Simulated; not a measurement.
# From PBE to G0W0: GaS/GaS (GaSe type bilayer), part 2 of 2

How far does one-shot GW move the PBE gap of GaS/GaS (GaSe type bilayer)?

PBE, then G0W0 on it, plane waves, PAW. Known limits of the many-body steps: not at the basis limit; coarse mesh for a sheet; no spin-orbit coupling.

So far. Step 2 (The PBE band structure): The gap is indirect, with the least direct gap 0.12 eV higher. Step 3 (G0W0 on the 6×6×1 mesh): The gap on the mesh goes from 2.24 eV to 3.25 eV, a correction of +1.02 eV. Between the two edge states, bare exchange in place of the xc potential would open the gap by 5.95 eV, and correlation takes back 4.94 eV.

**3. G0W0 on the 6×6×1 mesh (continued)**

Level of this step: G0W0 on PBE, plane waves, PAW; PAW set soft_1.

How the two edges are built up, in eV (the quasiparticle level is the starting level plus Σx plus Σc less Vxc):

```tsv
run	edge	start	Σx	Σc	Vxc	Z	QP
G0W0	valence top	-6.05	-17.00	1.68	-14.80	0.76	-6.56
G0W0	conduction bottom	-3.81	-8.21	-3.25	-11.96	0.79	-3.31
```

The mesh misses an edge: the PBE gap is 2.24 eV on it and 2.23 eV over path and its own mesh together. Taking the shift of +1.02 eV as rigid gives 3.24 eV for the zone.

**4. Spin-orbit coupling**

Spin-orbit coupling can split or shift the edges; a non-collinear run measures by how much.

This step: DFT, PBE with spin-orbit coupling, plane waves, PAW; PAW set soft_1.

The input, input.yaml:

```yaml
crystal:
  lattice:
    - [3.5909812061, 0.0, 0.0]
    - [-1.795490603, 3.109880949, 0.0]
    - [0.0, 0.0, 49.1]
  atoms:
    - { symbol: Ga, position: [0.3333333333, 0.6666666667, 0.4404064274] }
    - { symbol: Ga, position: [0.3333333333, 0.6666666667, 0.3905247651] }
    - { symbol: S, position: [0.6666666667, 0.3333333333, 0.4626274404] }
    - { symbol: S, position: [0.6666666667, 0.3333333333, 0.3682742222] }
    - { symbol: Ga, position: [0.0, 0.0, 0.6094752349] }
    - { symbol: Ga, position: [0.0, 0.0, 0.5595935726] }
    - { symbol: S, position: [0.6666666667, 0.3333333333, 0.6317257778] }
    - { symbol: S, position: [0.6666666667, 0.3333333333, 0.5373725596] }
  periodic: [true, true, false]
kpoints:
  mp_grid: { grid: [6, 6, 1] }
  band_path:
    path:
      - [0.0, 0.0, 0.0]
      - [0.5, 0.0, 0.0]
      - [0.3333333333, 0.3333333333, 0.0]
      - [0.0666666667, 0.0666666667, 0.0]
    npoints: 1
hamiltonian:
  xc: pbe
  pseudopotentials: { kind: paw_fr, paw: { folder: soft_1 } }
scf:
  occupations: { method: fixed }
  n_extra_bands: 12
magnetization:
  noncollinear: true
  spin_orbit: true
output:
  eigenvalues: true
```

Started as:

```
$ dft run input.yaml --threads 4 --pin off --max-ram 17510MiB --backend cpu --events-out ev --progress --plain --runs-dir out
```

Numbers of over 12 decimals in the logs are rounded to 6 here.

Output:

```text
[...]
non-collinear run that drives no moment, with spin-orbit: no starting moment large enough to seed its density (crystal.atoms[].spin), no starting occupations that ask for one, no magnetisation constraint and no magnetic field, so the semilocal B_xc is pinned to zero
Crystal: 8 atoms, lattice volume = 548.325 Å³
Basis set: ecut = 420 eV, 10533 PW (Γ)
Bands: 88, of which v1, the nominal top of the filled ones, is band 76 counted from 1 (75 counted from 0)
Symmetry: 12 space group operations + 12 with time reversal
[...]
k-points: 7 of 36
Projection manifold: j_resolved (fully-relativistic pseudo-atomic orbitals)
[...]
SCF iter   1: F=—  HF=-18746.760256 eV  |F-HF|=—  |Δ(HF+E_count)|=         —  Δρ=2.46e-2  dr2=3.75e0  dr2_m=0.00e0 (ungated)  ethr=3.10e-3  |M|=0.00e0 ∫|m|=0.00e0 μB  |m|>n=0.0e0 m-floor=0.0e0 τ_xc=0.0e0  β_m=0.30  ⟨swp⟩=6.9  Hψ=1667  notcnv=0  defer=50
[...]
spin=Noncollinear: Resta preconditioning applied to the charge; magnetization (m_x, m_y, m_z) channels mix plain (no charge-response kernel on spin).
SCF iter   2: F=—  HF=-18746.030663 eV  |F-HF|=—  |Δ(HF+E_count)|=   7.30e-1  Δρ=1.62e-2  dr2=1.13e0  dr2_m=0.00e0 (ungated)  ethr=3.10e-3  |M|=0.00e0 ∫|m|=0.00e0 μB  |m|>n=0.0e0 m-floor=0.0e0 τ_xc=0.0e0  β_m=0.46  ⟨swp⟩=2.9  Hψ=507  notcnv=0  defer=46
[...]
SCF iter  10: F=-18745.889099 eV  HF=-18745.889099 eV  |F-HF|=3.22e-8  |Δ(HF+E_count)|=   3.16e-7  Δρ=2.34e-6  dr2=6.66e-8  dr2_m=0.00e0 (ungated)  ethr=1.32e-10  |M|=0.00e0 ∫|m|=0.00e0 μB  |m|>n=0.0e0 m-floor=0.0e0 τ_xc=0.0e0  ⟨swp⟩=22.1  Hψ=2208  notcnv=0
SCF 1 converged in 10 iterations: F = -18745.889099 eV  dr2 = 6.66e-8
[...]
SCF converged after 10 iterations
Magnetization: |M| = 0.0000 μB,  M = (+0.0000, +0.0000, +0.0000) μB
Absolute magnetization: 0.0000 μB (∫|m|)
  site 0: m = (+0.0000, +0.0000, +0.0000) μB, |m| = 0.0000 μB  (R = 0.97 Å)
  site 1: m = (+0.0000, +0.0000, +0.0000) μB, |m| = 0.0000 μB  (R = 0.97 Å)
  site 2: m = (+0.0000, +0.0000, +0.0000) μB, |m| = 0.0000 μB  (R = 0.97 Å)
  site 3: m = (+0.0000, +0.0000, +0.0000) μB, |m| = 0.0000 μB  (R = 0.97 Å)
  site 4: m = (+0.0000, +0.0000, +0.0000) μB, |m| = 0.0000 μB  (R = 0.97 Å)
  site 5: m = (+0.0000, +0.0000, +0.0000) μB, |m| = 0.0000 μB  (R = 0.97 Å)
  site 6: m = (+0.0000, +0.0000, +0.0000) μB, |m| = 0.0000 μB  (R = 0.97 Å)
  site 7: m = (+0.0000, +0.0000, +0.0000) μB, |m| = 0.0000 μB  (R = 0.97 Å)
Free energy (F): -18745.889099 eV
[...]
Internal energy: -18745.889099 eV  (E = F + TS)
E sigma→0 (E₀):  -18745.889099 eV
Fermi energy:    -6.050001 eV
[...]
--- Band table (eV; the first three rows and the last of 7) ---
  k-point 0: bands = [... 72 lower, -6.6070, -6.6070, -6.0997, -6.0997, -3.7561, -3.7561, -3.5076, -3.5076, ... 8 higher]
  k-point 1: bands = [... 72 lower, -6.4545, -6.4545, -6.0500, -6.0500, -2.7797, -2.7797, -2.6329, -2.6329, ... 8 higher]
  k-point 2: bands = [... 72 lower, -6.8026, -6.8026, -6.5828, -6.5828, -3.5806, -3.5806, -3.4277, -3.4277, ... 8 higher]
  k-point 6: bands = [... 72 lower, -7.6218, -7.6218, -7.6161, -7.6161, -3.5441, -3.5441, -3.5238, -3.5238, ... 8 higher]
```

Wall time 76 s (4 threads of Arm Neoverse N1, shared host); peak memory 2.9 GiB; 5 min of CPU time.

Numbers from this step:

| Item | Value |
| --- | --- |
| gap | 2.226 eV |
| valence top at | k = (0.067, 0.067, 0.000) |
| conduction bottom at | M |
| least direct gap | 2.344 eV |
| cell height | 49.10 Å |
| thickness between outer atoms | 12.94 Å |
| ionisation potential (top face) | 6.038 eV |
| electron affinity (top face) | 3.813 eV |

The gap is that of PBE.

With spin-orbit coupling the PBE gap goes from 2.227 eV to 2.226 eV, a change of −0.001 eV, read at the same corners and edge points and on the mesh. Added to the G0W0 gap, 3.242 eV (3.253 eV on the mesh, less 0.011 eV for edges off it), it gives 3.241 eV.

**5. What came out**

```yaml
pbe_gap: 2.23 eV, indirect
g0w0_gap_on_the_mesh: 3.25 eV, from k = (0.000, 0.167, 0.000) to k = (0.000, -0.500, 0.000)
g0w0_gap_over_the_zone_rigid_shift: 3.24 eV
with_the_spin_orbit_change: 3.24 eV
gw_settings: 6×6×1 mesh, 507 empty bands, screening to 55 eV, PAW set soft_1 files
known_limits: not at the basis limit; coarse mesh for a sheet
```

**Reading.** G0W0 changes the gap by +1.02 eV, from 2.24 eV to 3.25 eV on the mesh: the valence edge shifts by −0.51 eV and the conduction edge by +0.50 eV on the run's own scale; in a sheet such absolute shifts are far from their band limit. Z is 0.76 and 0.79 at the edges, as usual for well-defined quasiparticles. The GW step took 12 min, about 38 times the 18 s of the PBE step. The run is at finite bands, cutoff and mesh; with a second rung (242 bands and 30 eV gave 3.15 eV, 545 bands and 55 eV 3.25 eV), a line in one over the bands estimates the limit at 3.33 eV on this mesh. The mesh in the plane is coarse for a sheet; gap and any exciton binding can still move on denser ones.

[Paths, hosts, dates, memory and timing lines, banners, echoed tables and standing remarks are left out of the program output.]

[Logs are printed without paths, hosts, clocks, repeated set-up lines and the standing remarks that a program may print on its own settings, such as how far it seeks lower states.]

[Runs of the session that timed out or met a known fault of the program may be left out.]

[Cells called generated may have been cut or substituted from an entry of the Crystallography Open Database or the Materials Project.]

[Hosts, paths, dates, database ids (printed as entryN), source tags and the programs' standing remarks are cut or masked in the printed files.]
